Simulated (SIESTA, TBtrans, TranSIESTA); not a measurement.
# Transport through Os chain with one bond drawn out by 0.3 Å, first of a series, part 2 of 5

Aim: the trend of the conductance over a series that starts from Os chain with one bond drawn out by 0.3 Å. The current runs along the third cell vector; the first and last atoms are layers of the leads.

SIESTA 5.4.2, TranSIESTA 5.4.2 and TBtrans 5.4.2; LDA, numerical atomic orbitals (SZP), PseudoDojo norm-conserving files converted to PSML; Green functions with half-infinite leads (the session's first sound run).

So far. Step 2 (One principal layer of the lead): SIESTA lists orbital radii in bohr. The longest on the lead's atoms, 6.39 bohr, is 3.38 Å, so two such orbitals overlap up to 6.77 Å; the nearest atoms of layers two apart are 11.40 Å apart. The projectors of the pseudopotentials let the Hamiltonian reach a little farther than the overlap. Step 3 (The junction at zero bias, case stretch 0.3 Å): The open region is not held to a fixed charge; it ends 0.011 electron over neutrality, which is small.

### Step 4. Transmission at zero bias, case stretch 0.3 Å

This step: LDA, numerical atomic orbitals (SZP), PseudoDojo norm-conserving files converted to PSML; open system by non-equilibrium Green functions (TBtrans 5.4.2).

With the Hamiltonian fixed, the transmission follows on an energy grid along the real axis; no further self-consistency is needed.

TBT.fdf

```
TS.Voltage 0 eV
%block TBT.k
  1 0 0 0.0
  0 1 0 0.0
  0 0 1 0.0
%endblock TBT.k
%block TBT.Contour.line
  from -2.0125 eV to 2.0125 eV
  delta 0.025 eV
  method mid-rule
%endblock TBT.Contour.line
TBT.T.Bulk true
TBT.DOS.Gf true
TBT.T.Eig 3
TBT.Elecs.Eta 0.0001 eV
TBT.DOS.A true
TBT.Current.Orb true
%include DEV.fdf
```

The run is started by

```console
> OMP_NUM_THREADS=1 mpirun -n 4 tbtrans TBT.fdf > s0.tbt0.out
```

What it wrote:

```text
[set-up: chosen lines alone; mixer, timer, moment and ruler lines and repeats of a warning are left out throughout]
                           *  WELCOME TO TBtrans  *
reinit: Reading from file TBT.fdf
reinit: System Label: DEV
tbt: Number of transport k-points = 1
tbt: Electronic temperature (reference)             =  300.0000 K
tbt: No applied bias
tbt:           >> Electrodes <<
tbt: >> Left
tbt:   Chemical shift                               =    0.000000 eV
tbt:   Electronic temperature                       =  300.000000 K
tbt:   Electrode self-energy imaginary Eta          =  0.1000E-03 eV
tbt: >> Right
tbt:   Chemical shift                               =    0.000000 eV
tbt:   Electronic temperature                       =  300.000000 K
tbt:   Electrode self-energy imaginary Eta          =  0.1000E-03 eV
ts:              >> TBtrans contour <<
 Left principal cell is perfect!
 Right principal cell is perfect!
Region (4): [A]-device
  [ 5 -- 8 ]
  [ 1 -- 4 ]
  [ 5 -- 7 ]
  [ 9 -- 12 ]
  [ 6 -- 8 ]
Region (3): [TRI] device region
tbt: [memory] sum of electrode and sparse: 555.703 kB
tbt: Estimated file size of DEV.TBT.nc: 1.598 MB
[...]
Currents (ensure entire Fermi function window):
Left -> Right, V [V] / I [A]:  0.00000     V /  0.00000     A
Left -> Right, V [V] / P [W]:  0.00000     V /  0.00000     W
```

Wall time 1.3 s (4 MPI ranks of Arm Neoverse V2, shared host); peak memory 0.18 GiB.

Numbers from this step:

```yaml
transmission_at_the_fermi_level: 5.311
open_channels_of_the_lead: 5.997
conductance: 5.301 G₀
thermopower: -0.8565 μV/K
```

One spin. Table of transmission by energy, zero at the Fermi level:

energy (eV), transmission and a bar from the least value:
```
   -2.000       2.57 
   -1.800       2.75 ##
   -1.600       2.90 ####
   -1.400       3.03 #####
   -1.200       3.44 #########
   -1.000       3.68 ############
   -0.800       3.88 ##############
   -0.600       4.17 #################
   -0.400       4.57 ######################
   -0.200       5.03 ###########################
    0.000       5.31 ##############################
    0.075       5.33 ##############################
    0.200       5.21 #############################
    0.400       3.98 ###############
    0.600       3.57 ###########
    0.800       3.52 ##########
    1.000       3.42 #########
    1.200       3.23 #######
    1.400       2.82 ###
    1.600       2.82 ###
    1.800       2.83 ###
    2.000       2.84 ###
```

Mulliken DOS an atom, one spin over height of the atomic layer and energy from the Fermi level.

Ten even steps from '0' (0.29 states/eV) to '9' (2.63 states/eV), each cell a mean:
```
0000
0000
0000
0000
1111
1111
1111
1111
3333
8888
5775
3663
1661
1661
2552
5555
8558
9449
0110
0110
0110
1111
```
Columns: height of the atomic layer (Å) from 10.3 to 17.4 (not evenly spaced); rows upwards: energy from the Fermi level (eV) from -2 to 2.

One spin. Table of open channels of the lead by energy, zero at the Fermi level:

```tsv
energy (eV)	open channels of the lead
-2.000	4.00
-1.900	4.00
-1.800	4.00
-1.700	4.00
-1.600	4.00
-1.500	4.00
-1.400	4.00
-1.300	4.00
-1.200	5.99
-1.100	6.00
-1.000	6.00
-0.900	6.00
-0.800	6.00
-0.700	6.00
-0.600	6.00
-0.500	6.00
-0.400	6.00
-0.300	6.00
-0.200	6.00
-0.100	6.00
0.000	6.00
0.100	6.00
0.200	6.00
0.300	6.00
0.400	5.99
0.500	4.00
0.600	4.00
0.700	4.00
0.800	4.00
0.900	4.00
1.000	4.00
1.100	4.00
1.200	4.00
1.300	4.00
1.400	3.00
1.500	3.00
1.600	3.00
1.700	3.00
1.800	3.00
1.900	3.00
2.000	3.00
```

One spin; device region. The density of states, device by energy, zero at the Fermi level; read off at these points:

```tsv
energy (eV)	density of states, device (states/eV)
-2.00	2.84
-1.90	2.61
-1.80	2.42
-1.70	2.28
-1.60	2.16
-1.50	2.07
-1.40	1.99
-1.30	1.93
-1.20	9.74
-1.18	9.75
-1.10	8.81
-1.00	7.54
-0.90	6.55
-0.80	5.79
-0.70	5.24
-0.60	4.87
-0.50	4.71
-0.40	4.75
-0.30	5.00
-0.20	5.39
-0.10	5.88
0.00	6.43
0.10	7.16
0.20	8.28
0.30	9.47
0.32	9.53
0.40	7.93
0.50	2.08
0.60	2.13
0.70	2.19
0.80	2.25
0.90	2.32
1.00	2.39
1.10	2.44
1.20	2.45
1.30	2.30
1.40	1.19
1.50	1.19
1.60	1.20
1.70	1.21
1.80	1.23
1.90	1.26
2.00	1.31
```

Table of eigenchannel transmission by energy, zero at the Fermi level:

```tsv
energy (eV)	channel 1	channel 2 = channel 3
-2.000	0.992	0.650
-1.800	0.994	0.692
-1.600	0.995	0.729
-1.400	0.996	0.763
-1.200	0.997	0.792
-1.000	0.998	0.817
-0.800	0.999	0.838
-0.600	0.999	0.855
-0.400	1.000	0.869
-0.200	1.000	0.881
0.000	1.000	0.889
0.200	1.000	0.895
0.400	1.000	0.900
0.600	1.000	0.903
0.800	1.000	0.905
1.000	1.000	0.906
1.200	1.000	0.907
1.400	1.000	0.909
1.600	1.000	0.911
1.800	0.999	0.915
2.000	0.998	0.922
```

The conductance is 5.30 G0. The largest eigenchannels at the Fermi level pass 1.00, 0.89 and 0.89; of T(E_F) = 5.31, 2.5 runs in channels that were not listed. By hand: With G0 = 2e²/h = 77.48 µS, G = 5.30 × 77.48 µS = 411 µS, a resistance of 2.43 kΩ. Mott's formula S = −(π²k²T/3e) d ln T/dE has the factor 7.33 µV/K × eV at 300 K; T(−0.05 eV) = 5.267 and T(+0.05 eV) = 5.333 give a slope of 0.123 per eV and S ≈ -0.902 µV/K, against -0.856 from the full integral.

### Step 5. Self-consistent junction under bias, case stretch 0.3 Å

This step: LDA, numerical atomic orbitals (SZP), PseudoDojo norm-conserving files converted to PSML; open system by non-equilibrium Green functions (TranSIESTA 5.4.2).

The lower lead's level is set to +0.25 eV and the upper one's to -0.25 eV. The run starts from the density of the voltage before, since a large jump in bias often fails to converge.

DEV.fdf

```
SystemLabel DEV
NumberOfAtoms 12
NumberOfSpecies 1
%block ChemicalSpeciesLabel
  1 76 Os
%endblock ChemicalSpeciesLabel
LatticeConstant 1.0 Ang
%block LatticeVectors
  9.000000 0.000000 0.000000
  0.000000 9.000000 0.000000
  0.000000 0.000000 27.660000
%endblock LatticeVectors
AtomicCoordinatesFormat Ang
%block AtomicCoordinatesAndAtomicSpecies
  4.500000 4.500000 1.140000 1
  4.500000 4.500000 3.420000 1
  4.500000 4.500000 5.700000 1
  4.500000 4.500000 7.980000 1
  4.500000 4.500000 10.260000 1
  4.500000 4.500000 12.540000 1
  4.500000 4.500000 15.120000 1
  4.500000 4.500000 17.400000 1
  4.500000 4.500000 19.680000 1
  4.500000 4.500000 21.960000 1
  4.500000 4.500000 24.240000 1
  4.500000 4.500000 26.520000 1
%endblock AtomicCoordinatesAndAtomicSpecies
XC.Functional LDA
XC.Authors PW92
PAO.BasisSize SZP
PAO.EnergyShift 0.01 Ry
PAO.SplitNorm 0.15
Mesh.Cutoff 300 Ry
ElectronicTemperature 300 K
Spin non-polarized
MaxSCFIterations 120
SCF.MustConverge true
SCF.DM.Tolerance 0.002
SCF.H.Tolerance 0.03 eV
TS.SCF.DM.Tolerance 0.0001
TS.SCF.H.Tolerance 3.675e-04 Ry
SCF.Mixer.Method Pulay
SCF.Mixer.Weight 0.1
SCF.Mixer.History 4
WriteMullikenPop 1
%block kgrid.MonkhorstPack
  1 0 0 0.0
  0 1 0 0.0
  0 0 6 0.0
%endblock kgrid.MonkhorstPack
%block TS.Elecs
  Left
  Right
%endblock TS.Elecs
%block TS.Elec.Left
  HS ELEC.TSHS
  DM-init bulk
  chemical-potential Left
  semi-inf-direction -A3
  electrode-position 1
  bulk true
  Eta 0.0001 eV
  Out-of-core true
  tbt.Out-of-core false
%endblock TS.Elec.Left
%block TS.Elec.Right
  HS ELEC.TSHS
  DM-init bulk
  chemical-potential Right
  semi-inf-direction +A3
  electrode-position end -1
  bulk true
  Eta 0.0001 eV
  Out-of-core true
  tbt.Out-of-core false
%endblock TS.Elec.Right
%block TS.ChemPots
  Left
  Right
%endblock TS.ChemPots
%block TS.ChemPot.Left
  mu V/2
  contour.eq
    begin
      C-Left
      T-Left
    end
%endblock TS.ChemPot.Left
%block TS.Contour.C-Left
  part circle
  from -110.0 eV + V/2 to -10 kT + V/2
  points 40
  method g-legendre
%endblock TS.Contour.C-Left
%block TS.Contour.T-Left
  part tail
  from prev to inf
  points 10
  method g-fermi
%endblock TS.Contour.T-Left
%block TS.ChemPot.Right
  mu -V/2
  contour.eq
    begin
      C-Right
      T-Right
    end
%endblock TS.ChemPot.Right
%block TS.Contour.C-Right
  part circle
  from -110.0 eV - V/2 to -10 kT - V/2
  points 40
  method g-legendre
%endblock TS.Contour.C-Right
%block TS.Contour.T-Right
  part tail
  from prev to inf
  points 10
  method g-fermi
%endblock TS.Contour.T-Right
TS.Elecs.Neglect.Principal true
TS.Contours.Eq.Pole 2.5 eV
%block TS.Contours.nEq
  neq
%endblock TS.Contours.nEq
%block TS.Contour.nEq.neq
  part line
  from -|V|/2 - 5 kT to |V|/2 + 5 kT
  delta 0.02 eV
  method mid-rule
%endblock TS.Contour.nEq.neq
SaveElectrostaticPotential true
DM.UseSaveDM true
SolutionMethod transiesta
TS.Voltage 0.5 eV
TS.SCF.dQ.Converge false
TS.Contours.nEq.Eta 0.005 eV
```

The run is started by

```console
> OMP_NUM_THREADS=1 mpirun -n 4 siesta DEV.fdf > s0.scf0.5.out
```

What it wrote:

```text
[set-up: chosen lines alone; mixer, timer, moment and ruler lines and repeats of a warning are left out throughout]
                           *  WELCOME TO SIESTA  *
reinit: Reading from file DEV.fdf
reinit: System Label: DEV
Semicore shell(s) with  8 electrons included in the valence for Os
# WARNING: This information might be incomplete!
siesta: System type = chain
initatomlists: Number of atoms, orbitals, and projectors:     12   156   384
redata: Spin configuration                          = none
redata: Mesh Cutoff                                 =   300.0000 Ry
redata: Max. number of SCF Iter                     =      120
Total number of electrons:   192.000000
siesta: k-grid: Number of k-points = 4
ts: Voltage                                         =    0.5000 Volts
ts: Electronic temperature                          =  300.000000 K
ts: Solution method                                 =    BTD
ts:           >> Electrodes <<
ts: >> Left
ts:   Semi-infinite direction for electrode         = negative wrt. E3
ts:   Chemical shift                                =    0.250000 eV
ts:   Electronic temperature                        =  300.000000 K
ts:   Bulk H, S in electrode region                 =    T
ts: >> Right
ts:   Semi-infinite direction for electrode         = positive wrt. E3
ts:   Chemical shift                                =   -0.250000 eV
ts:   Electronic temperature                        =  300.000000 K
ts:   Bulk H, S in electrode region                 =    T
ts:            >> Residual contour <<
ts:    Number of poles                              =   16
ts:    Number of poles                              =   16
ts:          >> Equilibrium contour <<
ts:         >> non-Equilibrium contour <<
 Left principal cell is perfect!
 Right principal cell is perfect!
Attempting to read DM, EDM from TSDE file... Succeeded...
                     *  WELCOME TO TRANSIESTA  *
InitMesh: MESH = 96 x 96 x 300 = 2764800
InitMesh: Mesh cutoff (required, used) =   300.000   314.456 Ry
[...]
transiesta: Charge distribution, target =    192.00000
Total charge                  [Q]  :    192.01000
Device                        [D]  :     62.86396
Left                          [E1] :    62.91036
Left                 / device [C1] :     1.11785
Right                         [E2] :    62.91036
Right                / device [C2] :     1.11784
Other                         [O]  :      1.08964
Excess charge                [dQ]  :  1.00039E-02
ts-q:         D        E1        C1        E2        C2         dQ
ts-q:    64.282    62.910     1.142    62.910     1.021  0.136E+01
[...]
iscf     Eharris(eV)        E_KS(eV)     FreeEng(eV)     dDmax    Ef(eV) dHmax(eV)
ts-scf:    1   -40332.206121   -40342.965037   -40342.965037  0.414762 -3.558278 13.078310
ts-q:    52.926    62.910     0.928    62.910     0.467 -0.108E+02
ts-scf:    2   -39053.762113   -40016.663513   -40016.663513  1.275559 -3.558278 91.841391
ts-q:    62.403    62.910     1.122    62.910     1.044 -0.521E+00
ts-scf:    3   -40426.554669   -40340.039607   -40340.039607  1.022827 -3.558278  7.413411
ts-q:    62.455    62.910     1.116    62.910     1.054 -0.465E+00
ts-scf:    4   -40340.600315   -40341.102666   -40341.102666  0.166752 -3.558278  5.803078
ts-q:    62.615    62.910     1.124    62.910     1.056 -0.295E+00
ts-scf:    5   -40342.698675   -40342.407850   -40342.407850  0.091425 -3.558278  4.232503
ts-q:    62.996    62.910     1.122    62.910     1.069  0.971E-01
ts-scf:    6   -40345.758673   -40344.446406   -40344.446406  0.087919 -3.558278  1.181883
ts-q:    62.827    62.910     1.120    62.910     1.075 -0.681E-01
ts-scf:    7   -40343.383122   -40343.992767   -40343.992767  0.040986 -3.558278  1.342225
ts-q:    62.803    62.910     1.119    62.910     1.077 -0.904E-01
ts-scf:    8   -40344.029411   -40344.048543   -40344.048543  0.035443 -3.558278  1.506257
ts-q:    62.853    62.910     1.117    62.910     1.082 -0.373E-01
ts-scf:    9   -40344.463075   -40344.286986   -40344.286986  0.033323 -3.558278  0.735023
ts-q:    62.877    62.910     1.118    62.910     1.081 -0.135E-01
ts-scf:   10   -40344.362228   -40344.336012   -40344.336012  0.020225 -3.558278  0.468599
ts-q:    62.892    62.910     1.117    62.910     1.084  0.433E-02
ts-scf:   11   -40344.721185   -40344.541466   -40344.541466  0.027057 -3.558278  0.332561
ts-q:    62.891    62.910     1.116    62.910     1.085  0.217E-02
[... further lines left out ...]
ts-q:    62.898    62.910     1.117    62.910     1.084  0.933E-02
ts-scf:   27   -40344.411463   -40344.398658   -40344.398658  0.002172 -3.558278  0.072134
ts-q:    62.895    62.910     1.117    62.910     1.084  0.578E-02
ts-scf:   28   -40344.384374   -40344.391793   -40344.391793  0.002785 -3.558278  0.048117
ts-q:    62.894    62.910     1.117    62.910     1.084  0.535E-02
ts-scf:   29   -40344.372061   -40344.381932   -40344.381932  0.000977 -3.558278  0.021869
ts-q:    62.896    62.910     1.117    62.910     1.084  0.701E-02
ts-scf:   30   -40344.368515   -40344.375170   -40344.375170  0.000375 -3.558278  0.012284
ts-q:    62.894    62.910     1.116    62.910     1.084  0.424E-02
ts-scf:   31   -40344.354318   -40344.364899   -40344.364899  0.000996 -3.558278  0.039997
ts-q:    62.896    62.910     1.116    62.910     1.084  0.660E-02
ts-scf:   32   -40344.324980   -40344.345028   -40344.345028  0.001310 -3.558278  0.032139
ts-q:    62.897    62.910     1.116    62.910     1.084  0.694E-02
ts-scf:   33   -40344.351085   -40344.347959   -40344.347959  0.000648 -3.558278  0.005850
ts-q:    62.896    62.910     1.116    62.910     1.084  0.604E-02
ts-scf:   34   -40344.353713   -40344.350869   -40344.350869  0.000649 -3.558278  0.026047
ts-q:    62.896    62.910     1.116    62.910     1.084  0.682E-02
ts-scf:   35   -40344.336641   -40344.343753   -40344.343753  0.000495 -3.558278  0.003817
ts-q:    62.897    62.910     1.116    62.910     1.084  0.738E-02
ts-scf:   36   -40344.337538   -40344.340621   -40344.340621  0.000205 -3.558278  0.005048
ts-q:    62.897    62.910     1.116    62.910     1.084  0.707E-02
ts-scf:   37   -40344.343007   -40344.341829   -40344.341829  0.000107 -3.558278  0.000779
ts-q:    62.897    62.910     1.116    62.910     1.084  0.695E-02
ts-scf:   38   -40344.341855   -40344.341854   -40344.341854  0.000057 -3.558278  0.002626
SCF Convergence by DM+H criterion
max |DM_out - DM_in|         :     0.0000573841
max |H_out - H_in|      (eV) :     0.0026255582
     Q(TS) - Q(dev)          :     0.0069510584
SCF cycle converged after 38 iterations
[...]
siesta: E_KS(eV) =           -32968.1737
[...]
Max    3.628338    constrained
[...]
Max    3.628338    constrained
[...]
transiesta: Charge distribution, target =    192.00000
Total charge                  [Q]  :    192.00695
Device                        [D]  :     62.89664
Left                          [E1] :    62.91036
Left                 / device [C1] :     1.11642
Right                         [E2] :    62.91036
Right                / device [C2] :     1.08353
Other                         [O]  :      1.08964
Excess charge                [dQ]  :  6.95106E-03
[...]
siesta: Final energy (eV):
siesta:  Band Struct. =   -6145.500967
siesta:       Kinetic =    9289.860835
siesta:       Hartree =   23972.875745
siesta:         Edftu =       0.000000
siesta:       Eso     =       0.000000
siesta:    Ext. field =       0.000000
siesta:         Exch. =   -6121.071790
siesta:         Corr. =    -560.311823
siesta:     Bulk bias =       0.000000
siesta:   Exch.-corr. =   -6681.383613
siesta:  Ion-electron =  -58767.675959
siesta:       Ion-ion =    -781.850678
siesta:       Ekinion =       0.000000
siesta: D3 dispersion =       0.000000
siesta:         Total =  -32968.173670
ts:         E-dN  =       1.347907
ts:     Band Stru =   -2044.956484
ts:       Kinetic =    3106.010995
ts:      Ion-elec =  -59959.994303
ts:         Total =  -40344.341854
siesta:         Fermi =      -3.558278
siesta: Atomic forces (eV/Ang):
siesta:      1    0.000000   -0.000000   -0.230617
siesta:      2   -0.000000    0.000000    0.030339
siesta:      3    0.000000    0.000000    0.048513
siesta:      4   -0.000000   -0.000000    1.394272
siesta:      5    0.000000    0.000000   -0.405001
siesta:      6    0.000000    0.000000    0.468668
siesta:      7   -0.000000    0.000000    0.036423
siesta:      8    0.000000    0.000000   -3.628338
siesta:      9    0.000000   -0.000000    2.300551
siesta:     10   -0.000000    0.000000    0.115842
siesta:     11    0.000000    0.000000    0.003591
siesta:     12   -0.000000   -0.000000   -0.275040
siesta: ----------------------------------------
siesta:    Tot    0.000000    0.000000   -0.140797
[...]
WARNING: BASIS_ENTHALPY and BASIS_HARRIS_ENTHALPY files are deprecated. They will be removed in future releases.
[...]
Mulliken Atomic Populations:
Atom #   charge [q] valence [e]  Species
     1    -0.000000   16.000000  Os
     2     0.000000   16.000000  Os
     3    -0.000416   16.000416  Os
     4    -0.012974   16.012974  Os
     5    -0.042643   16.042643  Os
     6     0.047851   15.952149  Os
     7     0.059183   15.940817  Os
     8    -0.061007   16.061007  Os
     9     0.002700   15.997300  Os
    10     0.000355   15.999645  Os
    11    -0.000000   16.000000  Os
    12     0.000000   16.000000  Os
--------------------
 Total    -0.006951
[...]
dhscf: Vacuum level (max, mean) =    0.233506   -0.024811 eV
[...]
Job completed
Job completed
```

Wall time 13 s (4 MPI ranks); peak memory 0.98 GiB.

Numbers from this step:

- excess charge of the open region: 0.00695 e

Electrostatic, mean over the points within 1.5 Å of the atoms' projections. Table of potential energy less that at 0 V, bias 0.5 V by z:

z (Å), potential energy less that at 0 V, bias 0.5 V (eV) and a bar from the least value:
```
        0      0.250 ##############################
        1      0.239 #############################
        2      0.228 #############################
        3      0.217 ############################
        4      0.206 ############################
        5      0.196 ###########################
        6      0.188 ###########################
        7      0.188 ###########################
        8      0.200 ###########################
        9      0.179 ##########################
       10      0.176 ##########################
       11      0.033 ##################
       12      0.088 #####################
       13      0.105 ######################
       14     -0.042 ##############
       15     -0.037 ##############
       16      0.002 ################
       17      0.111 ######################
       18     -0.138 #########
       19     -0.301 
       20     -0.248 ###
       21     -0.217 #####
       22     -0.208 #####
       23     -0.210 #####
       24     -0.217 #####
       25     -0.225 ####
       26     -0.235 ####
       27     -0.245 ###
```

The open region is not held to a fixed charge; it ends 0.0069 electron over neutrality, which is small. Over a third of the bias falls in the electrode layers or within 2 Å of them; a longer scattering region was not tried.

[end of part 2 of 5]

[Logs are printed without paths, hosts, clocks, repeated set-up lines and the standing remarks that a program may print on its own settings, such as how far it seeks lower states.]

[Hosts, paths, dates, database ids (printed as entryN), source tags and the programs' standing remarks are cut or masked in the printed files.]

[The hand estimate by Mott's formula is printed only where it lies within 25 % of the full integral.]
